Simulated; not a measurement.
# Simulated STM of Ti(0001)-c(4x2)-Co, hcp site

Wanted: filled- and empty-state images of Ti(0001)-c(4x2)-Co, hcp site.

Calculated with an electronic-structure code; plane-wave DFT, PBE-D3(BJ), built-in PAW, in the first sound run; inputs show where later runs differ.

Report form: the programs' logs are mostly left out.

## 1. The structure

The cell holds 17 atoms: 16 Ti and 1 Co. Cell: a = 5.900 Å, b = 5.110 Å, c = 26.395 Å, α = 90.0°, β = 90.0°, γ = 90.0°. Vacuum lies along c.

## 2. Relaxing the slab

The structure is relaxed first, because levels and dipoles at a surface follow the positions of the outer atoms.

Contents of input.yaml:

```yaml
crystal:
  lattice:
    - [5.9, 0.0, 0.0]
    - [0.0, 5.1095498823, 0.0]
    - [0.0, 0.0, 26.3945888872]
  atoms:
    - { symbol: Ti, position: [0.0, 0.33333333, 0.3220357035] }
    - { symbol: Ti, position: [0.25, 0.83333333, 0.3220357035] }
    - { symbol: Ti, position: [0.5, 0.33333333, 0.3220357035] }
    - { symbol: Ti, position: [0.75, 0.83333333, 0.3220357035] }
    - { symbol: Ti, position: [0.0, 0.0, 0.4107773774] }
    - { symbol: Ti, position: [0.25, 0.5, 0.4107773774] }
    - { symbol: Ti, position: [0.5, 0.0, 0.4107773774] }
    - { symbol: Ti, position: [0.75, 0.5, 0.4107773774] }
    - { symbol: Ti, position: [0.0, 0.33333333, 0.4995190513] }
    - { symbol: Ti, position: [0.25, 0.83333333, 0.4995190513] }
    - { symbol: Ti, position: [0.5, 0.33333333, 0.4995190513] }
    - { symbol: Ti, position: [0.75, 0.83333333, 0.4995190513] }
    - { symbol: Ti, position: [0.0, 0.0, 0.5882607252] }
    - { symbol: Ti, position: [0.25, 0.5, 0.5882607252] }
    - { symbol: Ti, position: [0.5, 0.0, 0.5882607252] }
    - { symbol: Ti, position: [0.75, 0.5, 0.5882607252] }
    - { symbol: Co, position: [0.5, 0.3333333333, 0.6779642965], spin: 2.0 }
magnetization:
  spin_polarized: true
kpoints:
  mp_grid: { grid: [5, 6, 1] }
hamiltonian:
  xc: pbe
  dispersion: d3bj
scf:
  occupations: { method: fermi_dirac, width: 0.1 }
  convergence: { dr2_threshold: 1.0e-08 }
efield:
  axis: 3
  dipole_correction: true
  ramp_position: 0.97
  ramp_width: 0.06
relax:
  f_tol: 0.015
  max_steps: 90
  constraints: [{ sites: [0, 1, 2, 3, 4, 5, 6, 7] }]
output:
  write_potential: true
  write_density: true
  volumetric_format: npy
```

Command:

```sh
$ dft run input.yaml --threads 4 --pin off --max-ram 12288MiB --backend cpu --events-out ev --progress --plain --runs-dir out
```

It took 29 min on 4 threads of Arm Neoverse V2, shared host; peak memory 3.2 GiB.

Relaxation path:

| step | energy less that of the first step (eV) | largest force component (eV/Å) |
| --- | --- | --- |
| 1 | 0.0000 | 2.5353 |
| 2 | -0.5281 | 2.1585 |
| 3 | -0.9934 | 2.1155 |
| 4 | -1.3748 | 1.4746 |
| 5 | -1.5707 | 0.3355 |
| 6 | -1.6902 | 0.1750 |
| 7 | -1.7027 | 0.0875 |
| 8 | -1.7075 | 0.0483 |
| 9 | -1.7104 | 0.0505 |
| 10 | -1.7123 | 0.0295 |
| 11 | -1.7124 | 0.0134 |

The run keeps the 2 symmetry operations that it works with, so distortions that break them were not tested.

The atoms that moved most (Å):

| atom | dx | dy | dz | length |
| --- | --- | --- | --- | --- |
| Co17 | 0.000 | -0.245 | -1.000 | 1.029 |
| Ti15 | 0.000 | 0.026 | -0.312 | 0.313 |
| Ti16 | -0.045 | -0.039 | -0.194 | 0.203 |
| Ti14 | 0.045 | -0.039 | -0.194 | 0.203 |
| Ti11 | 0.000 | 0.090 | -0.122 | 0.152 |
| Ti9 | 0.000 | -0.095 | 0.009 | 0.095 |
| Ti12 | 0.089 | -0.014 | -0.015 | 0.091 |
| Ti10 | -0.089 | -0.014 | -0.015 | 0.091 |

The relaxed structure:

```cif
data_structure
_symmetry_space_group_name_H-M 'P 1'
_symmetry_Int_Tables_number 1
_cell_length_a 5.9000
_cell_length_b 5.1095
_cell_length_c 26.3946
_cell_angle_alpha 90.000
_cell_angle_beta 90.000
_cell_angle_gamma 90.000
_cell_volume 795.70
loop_
_atom_site_label
_atom_site_type_symbol
_atom_site_fract_x
_atom_site_fract_y
_atom_site_fract_z
_atom_site_occupancy
Ti1 Ti 0.00000 0.33333 0.32204 1
Ti2 Ti 0.25000 0.83333 0.32204 1
Ti3 Ti 0.50000 0.33333 0.32204 1
Ti4 Ti 0.75000 0.83333 0.32204 1
Ti5 Ti 0.00000 0.00000 0.41078 1
Ti6 Ti 0.25000 0.50000 0.41078 1
Ti7 Ti 0.50000 0.00000 0.41078 1
Ti8 Ti 0.75000 0.50000 0.41078 1
Ti9 Ti 0.00000 0.31479 0.49985 1
Ti10 Ti 0.23495 0.83059 0.49895 1
Ti11 Ti 0.50000 0.35102 0.49491 1
Ti12 Ti 0.76505 0.83059 0.49895 1
Ti13 Ti 0.00000 0.00197 0.58706 1
Ti14 Ti 0.25770 0.49228 0.58090 1
Ti15 Ti 0.50000 0.00510 0.57644 1
Ti16 Ti 0.74230 0.49228 0.58090 1
Co17 Co 0.50000 0.28537 0.64009 1
```

This step gave:

- energy at zero smearing: -45120.5804 eV
- total moment: 3.181 μB
- work function, upper face: 4.093 eV
- work function, lower face: 4.276 eV
- dipole along the normal: 0.03039 e·Å
- step between the vacuum levels: -0.1824 eV

Site moment by atom:

| atom | site moment (μB) |
| --- | --- |
| Ti1 | 0.525 |
| Ti2 | 0.530 |
| Ti3 | 0.553 |
| Ti4 | 0.530 |
| Ti5 | -0.058 |
| Ti6 | -0.049 |
| Ti7 | -0.053 |
| Ti8 | -0.049 |
| Ti9 | 0.017 |
| Ti10 | 0.016 |
| Ti11 | 0.029 |
| Ti12 | 0.016 |
| Ti13 | 0.006 |
| Ti14 | -0.006 |
| Ti15 | -0.005 |
| Ti16 | -0.006 |
| Co17 | 0.009 |

The relaxation took 11 steps and lowered the energy by 1.7 eV; the largest force on the free atoms ends at 0.013 eV/Å.

The work function of the upper face is 4.09 eV.

## 3. Band densities for the images

This step: plane-wave DFT, PBE-D3(BJ), built-in PAW; Tersoff-Hamann images.

In the Tersoff-Hamann model the current follows the density of the states between the Fermi level and the bias, at the tip's place. That density is a faint tail, so the mesh is dense, empty bands are added and converged tightly, and narrow windows give the spectrum.

Contents of input.yaml:

```yaml
crystal:
  lattice:
    - [5.9, 0.0, 0.0]
    - [0.0, 5.1095498823, 0.0]
    - [0.0, 0.0, 26.3945888872]
  atoms:
    - { symbol: Ti, position: [0.0, 0.33333333, 0.3220357035] }
    - { symbol: Ti, position: [0.25, 0.83333333, 0.3220357035] }
    - { symbol: Ti, position: [0.5, 0.33333333, 0.3220357035] }
    - { symbol: Ti, position: [0.75, 0.83333333, 0.3220357035] }
    - { symbol: Ti, position: [0.0, 0.0, 0.4107773774] }
    - { symbol: Ti, position: [0.25, 0.5, 0.4107773774] }
    - { symbol: Ti, position: [0.5, 0.0, 0.4107773774] }
    - { symbol: Ti, position: [0.75, 0.5, 0.4107773774] }
    - { symbol: Ti, position: [0.0, 0.3147863466, 0.4998538983] }
    - { symbol: Ti, position: [0.2349485222, 0.8305850225, 0.4989519278] }
    - { symbol: Ti, position: [0.5, 0.351017836, 0.4949096198] }
    - { symbol: Ti, position: [0.7650514778, 0.8305850225, 0.4989519278] }
    - { symbol: Ti, position: [0.0, 0.0019671644, 0.5870638081] }
    - { symbol: Ti, position: [0.2577020226, 0.4922786693, 0.5808992082] }
    - { symbol: Ti, position: [0.5, 0.0051011844, 0.5764403297] }
    - { symbol: Ti, position: [0.7422979774, 0.4922786693, 0.5808992082] }
    - { symbol: Co, position: [0.5, 0.2853661367, 0.640091768], spin: 2.0 }
magnetization:
  spin_polarized: true
kpoints:
  mp_grid: { grid: [10, 12, 1] }
hamiltonian:
  xc: pbe
  dispersion: d3bj
scf:
  occupations: { method: fermi_dirac, width: 0.05 }
  convergence: { dr2_threshold: 1.0e-09 }
  n_extra_bands: 33
efield:
  axis: 3
  dipole_correction: true
  ramp_position: 0.97
  ramp_width: 0.06
output:
  band_densities:
    - { e_range: [-0.1, 0] }
    - { e_range: [-0.5, 0] }
    - { e_range: [-1.0, 0] }
    - { e_range: [0, 0.1] }
    - { e_range: [0, 0.5] }
    - { e_range: [0, 1.0] }
    - { e_range: [-2.0, -1.8] }
    - { e_range: [-1.8, -1.6] }
    - { e_range: [-1.6, -1.4] }
    - { e_range: [-1.4, -1.2] }
    - { e_range: [-1.2, -1.0] }
    - { e_range: [-1.0, -0.8] }
    - { e_range: [-0.8, -0.6] }
    - { e_range: [-0.6, -0.4] }
    - { e_range: [-0.4, -0.2] }
    - { e_range: [-0.2, 0.0] }
    - { e_range: [0.0, 0.2] }
    - { e_range: [0.2, 0.4] }
    - { e_range: [0.4, 0.6] }
    - { e_range: [0.6, 0.8] }
    - { e_range: [0.8, 1.0] }
    - { e_range: [1.0, 1.2] }
    - { e_range: [1.2, 1.4] }
    - { e_range: [1.4, 1.6] }
    - { e_range: [1.6, 1.8] }
    - { e_range: [1.8, 2.0] }
  band_residual_tolerance: 0.0001
  dos: { projected: true, e_range: [-5, 4] }
  write_potential: true
  write_density: true
  volumetric_format: npy
```

Wall time 55 min (4 threads); peak memory 9.3 GiB; 3.6 h of CPU time.

This step gave:

```
energy at zero smearing        : -45120.5851 eV
total moment                   : -3.923 μB
work function, upper face      : 4.078 eV
work function, lower face      : 4.213 eV
dipole along the normal        : 0.02261 e·Å
decay constant at -0.1 V       : 1.112 Å⁻¹
decay constant at -0.5 V       : 1.128 Å⁻¹
decay constant at -1 V         : 1.145 Å⁻¹
decay constant at +0.1 V       : 1.093 Å⁻¹
decay constant at +0.5 V       : 1.041 Å⁻¹
decay constant at +1 V         : 0.9960 Å⁻¹
step between the vacuum levels : -0.1357 eV
```

Tip height over the top atom over a1 and a2. Constant current at the density 7.576e-06 e/Å^3, sample bias +0.1 V.

Ten even steps from '0' (3.39 Å) to '9' (3.59 Å):
```
44555544444444455554
33333333222223333333
22222221111111222222
11111110000000111111
11111100000000011111
11111110000000111111
22222221110111222222
23333333221223333333
44445554333334555444
55566666544456666655
66778877665667788776
77889988776778899887
88899999877789999988
88999999888889999998
88899999888889999988
78888988877788898888
77777777766677777777
66666666555556666666
```
Columns: a1 from 0 to 0.95; rows upwards: a2 from 0 to 0.944.

Tip height over the top atom over a1 and a2. Constant current at the density 7.419e-06 e/Å^3, sample bias +0.1 V, tip polarisation 0.4 along the up spin.

Ten even steps from '0' (3.39 Å) to '9' (3.59 Å):
```
55555544433344455555
44443333222223333444
33322221111111222233
22221110000000111222
22211110000000111122
22222111000001112222
22222222110112222222
33334433222223344333
44455554433344555544
55666666544456666665
66778877655567788776
77889988766678899887
88899999877789999988
88999999877789999998
88999998877788999998
88888988777778898888
77777777666667777777
66666665555555666666
```
Columns: a1 from 0 to 0.95; rows upwards: a2 from 0 to 0.944.

Tip height over the top atom over a1 and a2. Constant current at the density 3.268e-05 e/Å^3, sample bias +0.5 V, tip polarisation 0.4 along the up spin.

Values in Å, 12 rows by 16 columns, each cell a mean:
```
3.35 3.36 3.38 3.42 3.46 3.49 3.52 3.53 3.54 3.53 3.51 3.49 3.45 3.41 3.38 3.35
3.32 3.33 3.35 3.38 3.43 3.46 3.48 3.50 3.50 3.50 3.48 3.45 3.41 3.38 3.35 3.33
3.30 3.31 3.33 3.37 3.41 3.44 3.47 3.49 3.49 3.48 3.46 3.44 3.40 3.36 3.33 3.31
3.30 3.31 3.33 3.37 3.42 3.46 3.48 3.50 3.51 3.50 3.48 3.45 3.40 3.36 3.33 3.30
3.31 3.32 3.36 3.40 3.46 3.50 3.53 3.55 3.55 3.55 3.52 3.49 3.44 3.39 3.35 3.32
3.33 3.35 3.39 3.44 3.50 3.54 3.57 3.59 3.60 3.59 3.57 3.53 3.48 3.43 3.38 3.34
3.37 3.39 3.43 3.48 3.55 3.59 3.62 3.63 3.64 3.63 3.61 3.58 3.53 3.48 3.42 3.38
3.39 3.42 3.46 3.51 3.57 3.61 3.64 3.66 3.66 3.66 3.64 3.61 3.56 3.51 3.45 3.41
3.42 3.44 3.48 3.53 3.59 3.63 3.66 3.67 3.68 3.67 3.65 3.62 3.57 3.52 3.47 3.43
3.42 3.44 3.48 3.53 3.58 3.62 3.65 3.66 3.67 3.66 3.64 3.62 3.57 3.52 3.47 3.43
3.40 3.42 3.46 3.50 3.55 3.59 3.62 3.63 3.64 3.63 3.61 3.58 3.54 3.49 3.45 3.42
3.38 3.40 3.43 3.47 3.51 3.55 3.57 3.59 3.60 3.59 3.57 3.54 3.50 3.46 3.42 3.39
```
Columns: a1 from 0 to 0.95; rows upwards: a2 from 0 to 0.944.

Tip height over the top atom over a1 and a2. Constant current at the density 2.961e-05 e/Å^3, sample bias -1 V, tip polarisation 0.4 along the up spin.

Ten even steps from '_' (3.32 Å) to '@' (3.70 Å):
```
______....::----==========----::....____
________....::::::------::::::....______
__________......::::::::::......________
________............::............______
______........::::::::::::::........____
........::::::::----------::::::::......
::::::::--------==========--------::::::
::::------====++++++++++++++====------::
------====++++******##******++++====----
--======++****####%%%%%%####****++======
======++****##%%%%@@@@@@%%%%##****++====
======++**##%%%%@@@@@@@@@@%%%%##**++====
======++**##%%@@@@@@@@@@@@@@%%##**++====
--====++**##%%%%@@@@@@@@@@%%%%##**++====
------==++**##%%%%@@@@@@%%%%##**++==----
::::----==++**####%%%%%%####**++==----::
....::----==++****######****++==----::..
__....::::--====++++++++++====--::::....
```
Columns: a1 from 0 to 0.95; rows upwards: a2 from 0 to 0.944.

Density over a1 and a2. Constant height 3.5 Å over the top atom, sample bias +0.1 V.

Ten even steps from '_' (6.00 × 1e-6 e/Å³) to '@' (9.35 × 1e-6 e/Å³):
```
==============--------------============
----------::::::::::::::::::::::--------
::::::::............__............::::::
............__________________..........
..........______________________........
............__________________..........
..................______................
::::::::::::::::..........::::::::::::::
------========----::::::----========----
====++++++**++++==------==++++**++++++==
++******######****++++++****######******
**####%%%%%%%%%%##******##%%%%%%%%%%####
####%%%%@@@@@@@@%%######%%@@@@@@@@%%%%##
%%%%%%@@@@@@@@@@%%######%%@@@@@@@@@@%%%%
##%%%%%%@@@@@@@@%%######%%@@@@@@@@%%%%%%
######%%%%%%%%%%##########%%%%%%%%%%####
******########**************########****
++++++++++++++++++======++++++++++++++++
```
Columns: a1 from 0 to 0.95; rows upwards: a2 from 0 to 0.944.

Table of local density of states 4 A over the top atom by energy, zero at the Fermi level; values in e/(Å³ eV):

| energy (eV) | mean over the cell | over Co (atom 17) | over Ti (atom 13) |
| --- | --- | --- | --- |
| -1.90 | 2.7e-6 | 4.3e-6 | 1.1e-6 |
| -1.70 | 4.0e-6 | 8.7e-6 | 1.4e-6 |
| -1.50 | 6.4e-6 | 1.5e-5 | 2.2e-6 |
| -1.30 | 9.0e-6 | 2.4e-5 | 3.2e-6 |
| -1.10 | 7.0e-6 | 1.9e-5 | 2.7e-6 |
| -0.90 | 7.6e-6 | 1.2e-5 | 4.9e-6 |
| -0.70 | 1.1e-5 | 1.5e-5 | 8.2e-6 |
| -0.50 | 1.1e-5 | 2.1e-5 | 7.7e-6 |
| -0.30 | 6.6e-6 | 1.1e-5 | 5.4e-6 |
| -0.10 | 1.2e-5 | 1.1e-5 | 1.2e-5 |
| -0.05 | 1.1e-5 | 1.0e-5 | 1.1e-5 |
| 0.05 | 2.5e-5 | 2.6e-5 | 2.7e-5 |
| 0.10 | 2.3e-5 | 2.4e-5 | 2.3e-5 |
| 0.30 | 2.3e-5 | 3.3e-5 | 1.6e-5 |
| 0.50 | 3.5e-5 | 6.4e-5 | 2.0e-5 |
| 0.70 | 4.0e-5 | 8.0e-5 | 2.1e-5 |
| 0.90 | 6.6e-5 | 1.4e-4 | 3.5e-5 |
| 1.10 | 5.3e-5 | 9.8e-5 | 3.9e-5 |
| 1.30 | 3.7e-5 | 7.9e-5 | 2.3e-5 |
| 1.50 | 1.2e-4 | 3.1e-4 | 4.6e-5 |

The spin polarisation of the vacuum states at 4 A by energy, zero at the Fermi level:

| energy (eV) | mean over the cell | over Co (atom 17) | over Ti (atom 13) |
| --- | --- | --- | --- |
| -1.90 | -0.0955 | -0.107 | -0.0605 |
| -1.70 | -0.0981 | -0.134 | -0.0777 |
| -1.50 | 0.0730 | 0.0650 | 0.0917 |
| -1.30 | -0.112 | -0.0988 | -0.109 |
| -1.10 | 0.197 | 0.163 | 0.192 |
| -0.90 | -0.229 | -0.178 | -0.300 |
| -0.70 | 0.183 | 0.159 | 0.232 |
| -0.50 | -0.00171 | -0.00808 | -0.00978 |
| -0.30 | -0.0528 | -0.0645 | 0.0307 |
| -0.10 | -0.151 | -0.198 | -0.157 |
| -0.05 | -0.229 | -0.244 | -0.269 |
| 0.05 | -0.0470 | -0.0917 | -0.0349 |
| 0.10 | -0.0311 | -0.0177 | -0.0618 |
| 0.30 | 0.203 | 0.152 | 0.293 |
| 0.50 | -0.118 | -0.0661 | -0.172 |
| 0.70 | 0.0686 | 0.0324 | 0.0965 |
| 0.90 | -0.0725 | -0.0559 | -0.0934 |
| 1.10 | 0.0798 | 0.0908 | 0.0474 |
| 1.30 | 0.0819 | 0.0179 | 0.211 |
| 1.50 | -0.0604 | -0.0620 | -0.0884 |

States from 0 to 1 eV. The planar mean of the window's density by height over the top atom:

| height over the top atom (Å) | planar mean of the window's density (e/Å³) |
| --- | --- |
| 1.50 | 0.00444 |
| 1.75 | 0.00283 |
| 2.00 | 0.00178 |
| 2.25 | 0.00111 |
| 2.50 | 7.0e-4 |
| 2.75 | 4.3e-4 |
| 3.00 | 2.7e-4 |
| 3.25 | 1.6e-4 |
| 3.50 | 1.0e-4 |
| 3.75 | 6.1e-5 |
| 4.00 | 3.7e-5 |
| 4.25 | 2.3e-5 |
| 4.50 | 1.4e-5 |
| 4.75 | 8.3e-6 |
| 5.00 | 5.0e-6 |
| 5.25 | 3.0e-6 |
| 5.50 | 1.8e-6 |
| 5.75 | 1.1e-6 |
| 6.00 | 6.6e-7 |
| 6.25 | 4.0e-7 |
| 6.50 | 2.4e-7 |
| 6.75 | 1.5e-7 |
| 7.00 | 8.9e-8 |
| 7.25 | 5.5e-8 |

Projected DOS per atom over height of the atomic layer and energy from the Fermi level. Layers: Ti4 Ti4 Ti4 Ti4 Co from below.

Values in states/eV, 22 rows by 5 columns, each cell a mean:
```
1.91 1.84 1.60 1.69 0.81
1.83 1.81 2.21 2.09 0.88
2.62 2.33 2.54 2.64 1.17
2.42 1.52 1.41 2.19 1.22
2.28 1.54 1.25 1.69 0.97
1.77 1.19 1.03 1.33 0.84
1.86 1.00 0.83 1.03 0.97
2.12 1.86 1.81 1.84 1.91
1.34 1.13 1.25 0.94 1.73
1.18 1.24 1.30 1.05 6.60
0.98 1.33 1.31 1.53 6.68
0.94 1.28 1.26 1.26 5.14
0.80 1.11 1.11 1.05 3.20
0.57 0.89 0.99 0.98 1.59
0.41 0.54 0.63 0.59 0.69
0.28 0.31 0.36 0.35 0.32
0.28 0.26 0.30 0.32 0.24
0.21 0.25 0.25 0.26 0.15
0.14 0.19 0.17 0.19 0.09
0.13 0.18 0.15 0.18 0.07
0.13 0.17 0.15 0.16 0.05
0.09 0.13 0.13 0.11 0.03
```
Columns: height of the atomic layer (Å) from 8.5 to 16.9 (not evenly spaced); rows upwards: energy from the Fermi level (eV) from -4.97 to 1.54.

Site moment by atom:

| atom | site moment (μB) |
| --- | --- |
| Ti1 | -0.633 |
| Ti2 | -0.637 |
| Ti3 | -0.669 |
| Ti4 | -0.637 |
| Ti5 | 0.066 |
| Ti6 | 0.052 |
| Ti7 | 0.053 |
| Ti8 | 0.052 |
| Ti9 | -0.025 |
| Ti10 | -0.020 |
| Ti11 | -0.041 |
| Ti12 | -0.020 |
| Ti13 | -0.012 |
| Ti14 | 0.006 |
| Ti15 | 0.005 |
| Ti16 | 0.006 |
| Co17 | -0.023 |

Spin density in the ca plane at fractional y = 0.315, with atoms of Ti and Co within 0.2 Å of it.

Ten even steps from '0' (-0.44 e/Å³) to '9' (0.01 e/Å³), each cell a mean:
```
52379999999999999999999999999999999999999999
77789999999999999999999999999999999999999999
88999999999999999999999999999999999999999999
89999999999999999999999999999999999999999999
88999999999999999999999999999999999999999999
88899999999999999999999999999999999999999999
64589999999999999999999999999999999999999999
40278999999999999999999989999999999999999999
52379999999999999999999999999999999999999999
76789999999999999999999999999999999999999999
88999999999999999999999999999999999999999999
89999999999999999999999999999999999999999999
89999999999999999999999999999999999999999999
88899999999999999999999999999999999999999999
74589999999999999999999999999999999999999999
40279999999999999999999999999999999999999999
```
Columns run along c (16.0 Å, from fractional 0.31 to 0.92 of the cell), rows up along a (5.9 Å). Atoms in or near the plane, at fractional coordinates: Ti at (0.32, 0.00), Ti at (0.32, 0.50), Ti at (0.50, 0.00), Ti at (0.49, 0.50), Co at (0.64, 0.50).

Band density in the ca plane at fractional y = 0.315, with atoms of Ti and Co within 0.2 Å of it.

Ten steps, logarithmic in the rise over the least value, from '0' (0.00 Å⁻³) to '9' (0.13 Å⁻³), each cell a mean:
```
78753221223346764223322211000000000000000000
56543222222234443222222211100000000000000000
44322222322222222223322221100000000000000000
43222223322222112223322222110000000000000000
43222223322222222222222222210000000000000000
45432222222333443222111244210000000000000000
67643221122356764322102576310000000000000000
78854321122367864322104897410000000000000000
78753321122357764322103686310000000000000000
56543222223344553322101355310000000000000000
44322222222332232222211233210000000000000000
43222223322222222223222222110000000000000000
43222223322222222223322221100000000000000000
55432222222233332223222221100000000000000000
67753221223345653223222211000000000000000000
78853321223347764223322211000000000000000000
```
Columns run along c (16.0 Å, from fractional 0.31 to 0.92 of the cell), rows up along a (5.9 Å). Atoms in or near the plane, at fractional coordinates: Ti at (0.32, 0.00), Ti at (0.32, 0.50), Ti at (0.50, 0.00), Ti at (0.49, 0.50), Co at (0.64, 0.50).

(Part 1 of 2 ends here.)

[Logs are printed without paths, hosts, clocks, repeated set-up lines and the standing remarks that a program may print on its own settings, such as how far it seeks lower states.]

[Hosts, paths, dates, database ids (printed as entryN), source tags and the programs' standing remarks are cut or masked in the printed files.]
